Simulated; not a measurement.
## LiGeF3 (model cell, started as cubic perovskite with Ge in the octahedra), mode at Γ of 308.1i cm⁻¹, pattern of space group no. 99: energy from the parent against largest atomic shift, fitted and tested on a withheld row

System: LiGeF3 (model cell, started as cubic perovskite with Ge in the octahedra), mode at Γ of 308.1i cm⁻¹, pattern of space group no. 99, 1 Li, 1 Ge and 3 F in the cell. Cell as run: a = 4.340, b = 4.340, c = 4.340 Å, angles 90.0, 90.0, 90.0°, 5 atoms. From the study “LiGeF3 (model cell, started as cubic perovskite with Ge in the octahedra): following an unstable mode”.

Method: DFT r2SCAN, scalar-relativistic, plane waves, PAW; PAW set soft_1. Settings shared by all rows: cutoff 500 eV. Each path keeps the symmetry of its pattern, so a lower phase may lie along a pattern not tried. The q mesh stands for a supercell only 8.7 Å across, so branches between the solved wavevectors are rough. The starting cell was built on a prototype and not taken from a measurement, so the phase need not exist.

Results; the value marked ? is withheld:

| largest atomic shift (Å) | energy from the parent (meV/atom) |
| --- | --- |
| 0 | 0.00 |
| 0.04 | -1.30 |
| 0.08 | -5.05 |
| 0.14 | -14.27 |
| 0.22 | -29.17 |
| 0.32 | ? |
| 0.45 | 4.36 |

Fit the rows given and predict the energy from the parent at largest atomic shift = 0.32 Å.

**Law.** Measured from the parent, where it is zero, the energy is expanded in even powers of the amplitude, as for a mode whose two signs are alike. In symbols, E = c2 u² + c4 u⁴ + c6 u⁶, with energy from the parent in meV/atom.

**Fit.** Least squares on 5 rows gives c2 = -815.688, c4 = 4485.22 and c6 = -1732.35.

| largest atomic shift (Å) | computed | fit | computed − fit |
| --- | --- | --- | --- |
| 0.04 | -1.30 | -1.294 | -0.006 |
| 0.08 | -5.05 | -5.037 | -0.013 |
| 0.14 | -14.27 | -14.277 | 0.007 |
| 0.22 | -29.17 | -29.169 | -0.001 |
| 0.45 | 4.36 | 4.360 | 0.000 |

The quadratic term is negative, so the parent is unstable along this mode; the fit's minimum lies at u = 0.31 Å, 38.5 meV/atom down.

**Prediction.** At largest atomic shift = 0.32 Å the law predicts -38.356 meV/atom. The computed value is -39.05 meV/atom, 0.694 below the prediction (1.8 % of it). The row lies between fitted rows, so this is an interpolation. The miss is 96 times the rms residual of the fit, 0.007.

So the prediction fails: the law follows the fitted rows but not this one.

Wall times in the study that this comes from, which may hold more runs than are used here (r2SCAN, LiGeF3, 5 atoms, cutoff 500 eV), all on 8 threads of AMD EPYC 7B13 (Zen 3), shared host:

| run | k-mesh | q-mesh | runs | wall time |
| --- | --- | --- | --- | --- |
| SCF | 4×4×4 | – | 1 | 1.9 s |
| cell relaxation | 6×6×6 | – | 1 | 3.6 s |
| cell relaxation | 8×8×8 | – | 1 | 2.7 s |
| DFPT phonons | 8×8×8 | – | 1 | 99 s |
| cell relaxation | 12×12×12 | – | 2 | 4.5 to 13 s each |
| DFPT phonons | 12×12×12 | – | 1 | 3.5 min |
| DFPT phonons | 12×12×12 | 2×2×2 | 1 | 10 min |
| SCF | 12×12×12 | – | 7 | 2.4 to 10 s each |

[Hosts, paths, dates, database ids (printed as entryN), source tags and the programs' standing remarks are cut or masked in the printed files.]
